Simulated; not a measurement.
# Simulated STM of Pb(211), part 3 of 3

What would an STM show on Pb(211) at several biases?

Plane-wave DFT, PBE-D3(BJ), built-in PAW (the session's first sound run).

So far, work function, upper face (eV): step 2 (relaxing the slab) 3.77; step 3 (images and spectra) 3.78.

### 4. Varying the input

Level of this step: plane-wave DFT, PBE-D3(BJ), built-in PAW; Tersoff-Hamann images.

A run with a changed input: it repeats the earlier run that gave the images with kpoints.mp_grid.grid from [18, 8, 1] to [4, 2, 1]; its output block differs too.

Contents of input.yaml:

```yaml
crystal:
  lattice:
    - [3.50017857, 0.0, 0.0]
    - [0.0, 8.5736515, 0.0]
    - [0.0, 0.0, 25.0833161512]
  atoms:
    - { symbol: Pb, position: [0.5, 0.0, 0.338870664] }
    - { symbol: Pb, position: [0.0, 0.66666667, 0.379152998] }
    - { symbol: Pb, position: [0.5, 0.33333333, 0.419435332] }
    - { symbol: Pb, position: [0.0, -0.0040557387, 0.4584844039] }
    - { symbol: Pb, position: [0.5, 0.661063446, 0.4993129892] }
    - { symbol: Pb, position: [0.0, 0.3200135456, 0.539396488] }
    - { symbol: Pb, position: [0.5, -0.0100148722, 0.5819483272] }
    - { symbol: Pb, position: [0.0, 0.6441356395, 0.6188640818] }
    - { symbol: Pb, position: [0.5, 0.3243752008, 0.6548901579] }
kpoints:
  mp_grid: { grid: [4, 2, 1] }
hamiltonian:
  xc: pbe
  dispersion: d3bj
scf:
  occupations: { method: fermi_dirac, width: 0.05 }
  convergence: { dr2_threshold: 1.0e-09 }
  n_extra_bands: 20
efield:
  axis: 3
  dipole_correction: true
  ramp_position: 0.97
  ramp_width: 0.06
output:
  band_densities: [{ e_range: [-0.4, 0] }, { e_range: [0, 0.4] }]
  write_potential: true
  write_density: true
  volumetric_format: npy
```

On the command line:

```sh
$ dft run input.yaml --threads 4 --pin off --max-ram 6144MiB --backend cpu --events-out ev --progress --plain --runs-dir out
```

Numbers of over 12 decimals in the logs are rounded to 6 here.

The log of the run:

```text
[...]
Crystal: 9 atoms, lattice volume = 752.733 Å³
Basis set: ecut = 420 eV, 14713 PW (Γ)
Bands: 83, of which v1, the nominal top of the filled ones, is band 63 counted from 1 (62 counted from 0)
Symmetry: 2 space group operations
[...]
k-points: 6 of 8
[...]
SCF iter   1: F=—  HF=-107159.079003 eV  |F-HF|=—  |Δ(HF+E_count)|=         —  Δρ=1.73e-3  dr2=2.05e-1  ethr=1.77e-3  p=-0.005 e·Å  D=-1.32e-3 V/Å  ΔV_dip=0.03 eV  dr2_dipole=1.01e-2  V_vac-E_F(+/−)=3.85/3.81 eV  ⟨swp⟩=7.2  Hψ=2124  notcnv=0  defer=26
[...]
SCF iter  10: F=-107159.056164 eV  HF=-107159.056164 eV  |F-HF|=3.20e-10  |Δ(HF+E_count)|=   1.98e-9  Δρ=2.18e-7  dr2=9.32e-10  ethr=1.00e-12  p=-0.008 e·Å  D=-1.91e-3 V/Å  ΔV_dip=0.05 eV  dr2_dipole=2.69e-11  V_vac-E_F(+/−)=3.83/3.78 eV  ⟨swp⟩=14.2  Hψ=2577  notcnv=0
SCF 1 converged in 10 iterations: F = -107159.056164 eV  dr2 = 9.32e-10
[...]
SCF converged after 10 iterations
Free energy (F): -107159.056164 eV
[...]
Internal energy: -107159.008530 eV  (E = F + TS)
E sigma→0 (E₀):  -107159.032347 eV
Entropy (-TS):   -0.047634 eV (-5.293 meV/atom)
Fermi energy:    1.493712 eV
Dipole field:    D = -0.001912 V/Å  (p = -0.007955 e·Å, saw-weighted, corrected)
Work function:   Φ+ = 3.8263 eV   Φ− = 3.7783 eV
[...]
--- Band table (eV; the first three rows and the last of 6) ---
  k-point 0: bands = [... 59 lower, 0.5023, 0.7784, 1.8298, 2.0007, 2.5785, 3.6062, 3.7241, 4.1645, ... 16 higher]
  k-point 1: bands = [... 59 lower, 0.8501, 1.2306, 2.1057, 2.2359, 3.3210, 3.4925, 4.3895, 4.5915, ... 16 higher]
  k-point 2: bands = [... 59 lower, 0.7298, 0.8322, 1.2688, 1.3664, 1.4623, 2.2225, 2.2523, 2.5146, ... 16 higher]
  k-point 5: bands = [... 59 lower, -0.0993, -0.0904, -0.0618, 0.3897, 0.8552, 1.3403, 2.1451, 2.4657, ... 16 higher]
--- Band densities, each state counted as filled ---
  window                                       electrons  max residual (eV)  cut levels
  e_range: [-0.4, 0]                            3.000000             3.1e-6           0
  e_range: [0, 0.4]                             0.750000             3.7e-5           0
```

Run time: 8.8 s. Hardware: 4 threads of Intel Xeon Platinum 8375C at 2.90GHz (Ice Lake), shared host; peak memory 1.4 GiB.

```csv
quantity,this run,earlier run,difference
"work function, upper face (eV)",3.826,3.784,0.042
"work function, lower face (eV)",3.778,3.749,0.029
dipole along the normal (e·Å),-0.007955,-0.005828,-0.0021
decay constant at -0.4 V (Å⁻¹),1.115,1.117,-0.0013
decay constant at +0.4 V (Å⁻¹),0.9742,0.9811,-0.0069
```

What moves beyond 0.01 in its unit (for the dipole 0.5 % and 5e-5 e·Å): dipole along the normal (-0.00213 e·Å), work function, upper face (+0.0419 eV) and work function, lower face (+0.0291 eV).

The change shows in the results, which are not taken further.

### 5. Varying the input

Another changed input: it repeats the earlier run that gave the images with total_charge to -1 and scf.lower_state_search to standard; its output block differs too.

input.yaml: that of step 4 with these lines changed.

```diff
@@ -16,3 +16,3 @@
 kpoints:
-  mp_grid: { grid: [4, 2, 1] }
+  mp_grid: { grid: [18, 8, 1] }
 hamiltonian:
@@ -24,2 +24,3 @@
   n_extra_bands: 20
+  lower_state_search: standard
 efield:
@@ -34 +35,2 @@
   volumetric_format: npy
+total_charge: -1
```

The log of the run:

```text
Error: efield: with total_charge ≠ 0 without external_charges — the saw-weighted dipole of a charged cell depends on the ramp position (the isolated-slab reference a dipole correction restores does not exist for a charged slab), so the field energy is ill-defined under the jellium convention; neutralise the cell or drop the efield: block, which crystal.periodic lets a charged slab do
```

The job ended after 0.02 s (4 threads; peak memory 0.043 GiB).

The program refused the input before any cycle.

The program's message: “Error: efield: with total_charge ≠ 0 without external_charges — the saw-weighted dipole of a charged cell depends on the ramp position (the isolated-slab reference a dipole correction restores does no …”

### 6. Outcome

```yaml
work_function: 3.78 eV
filled_states_sample_bias_minus_0p05_v_setpoint_the_mean_density_at_3_a: corrugation 1.6 Å, highest 1.8 Å off the nearest upper atom (Pb)
filled_states_sample_bias_minus_0p05_v_setpoint_the_mean_density_at_5_a: corrugation 1.2 Å, highest 1.8 Å off the nearest upper atom (Pb)
filled_states_sample_bias_minus_0p4_v_setpoint_the_mean_density_at_3_a: corrugation 1.6 Å, highest over Pb
filled_states_sample_bias_minus_0p4_v_setpoint_the_mean_density_at_5_a: corrugation 1.2 Å, highest over Pb
filled_states_sample_bias_minus_1p2_v_setpoint_the_mean_density_at_3_a: corrugation 1.5 Å, highest over Pb
filled_states_sample_bias_minus_1p2_v_setpoint_the_mean_density_at_5_a: corrugation 1.1 Å, highest over Pb
empty_states_sample_bias_plus_0p4_v_setpoint_the_mean_density_at_3_a: corrugation 1.3 Å, highest over Pb
empty_states_sample_bias_plus_0p4_v_setpoint_the_mean_density_at_5_a: corrugation 0.77 Å, highest over Pb
empty_states_sample_bias_plus_1p2_v_setpoint_the_mean_density_at_3_a: corrugation 1.5 Å, highest over Pb
empty_states_sample_bias_plus_1p2_v_setpoint_the_mean_density_at_5_a: corrugation 0.99 Å, highest over Pb
```

In words: The bright spots lie over a site between the upper atoms or, by bias and height, over Pb in the filled states and over Pb in the empty states, with corrugations from 0.77 to 1.6 Å. Between 3 and 5 Å the density falls as exp(−2κz) with κ from 0.95 to 1.12 Å⁻¹, so the current drops by a factor of 6.6 to 9.3 per ångström. On this stepped face the corrugation is mostly the profile of the step. Windows of 0.1 eV or less hold few states of the mesh, so their images are sensitive to sampling. The Tersoff-Hamann model takes an s-wave tip and leaves out forces between tip and sample. The in-plane cell was held at the value typed in, not relaxed. Spin-orbit coupling is left out, which matters for the bands of elements this heavy.

[Logs are printed without paths, hosts, clocks, repeated set-up lines and the standing remarks that a program may print on its own settings, such as how far it seeks lower states.]

[Hosts, paths, dates, database ids (printed as entryN), source tags and the programs' standing remarks are cut or masked in the printed files.]
